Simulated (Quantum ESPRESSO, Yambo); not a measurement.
Two runs on PtS2 (1T monolayer).

The cell holds 3 atoms: 1 Pt and 2 S. Its edges and angles: a = 3.574 Å, b = 3.574 Å, c = 15.000 Å, α = 90.0°, β = 90.0°, γ = 120.0°. Vacuum lies along c.

```xyz
3
Lattice="3.5735 0.0000 0.0000 -1.7868 3.0948 0.0000 0.0000 0.0000 15.0000" Properties=species:S:1:pos:R:3
Pt    0.0000    0.0000    7.5000
S     0.0000    2.0632    8.7279
S     1.7868    1.0316    6.2721
```

The structure was relaxed with PBE. The runs that relaxed it are not among those shown. Spin-orbit coupling is left out unless a run names it.

The first (Yambo, G0W0 on PBE, norm-conserving files, 6×6×1 mesh, 216 bands, screening to 176.9 eV, Godby-Needs plasmon pole) moved the gap on the mesh from 2.04 eV to 3.27 eV.

Question: What gap does the second give (Yambo, one-shot Hartree-Fock on PBE, norm-conserving files, 6×6×1 mesh, 216 bands, static)?

7.80 eV, that is +4.52 eV from the first. Without screening, exchange opens the gap far too much.

A denser mesh or path gives a starting gap of 1.77 eV: the GW mesh misses a band edge, so its gaps are not the fundamental one.

The runs have no spin polarisation. For a closed low-spin shell that is the natural state; where a d or f shell is open it is a constraint, and the gap is then not the crystal's own.

Wall times in the study that this comes from, which may hold more runs than are used here (PtS2, 3 atoms, cutoff 76 Ry), all on 8 MPI ranks of Arm Neoverse V2, shared host:

| program | run | level | k-mesh | bands | screening cutoff | frequencies | wall time |
| --- | --- | --- | --- | --- | --- | --- | --- |
| Quantum ESPRESSO's pw.x | SCF | PBE | 12×12×1 | – | – | – | 14 s |
| Quantum ESPRESSO's pw.x | states at fixed density | PBE | 6×6×1 | 449 | – | – | 96 s |

Each time is that of one step. Some steps read the files of earlier runs, which need not all be listed here.

[Paths, hosts, dates, memory and timing lines, banners, echoed tables and standing remarks are left out of the program output.]

[Logs are printed without paths, hosts, clocks, repeated set-up lines and the standing remarks that a program may print on its own settings, such as how far it seeks lower states.]

[Runs of the session that timed out or met a known fault of the program may be left out.]

[Hosts, paths, dates, database ids (printed as entryN), source tags and the programs' standing remarks are cut or masked in the printed files.]

[This study's Quantum ESPRESSO runs used version 7.5.]
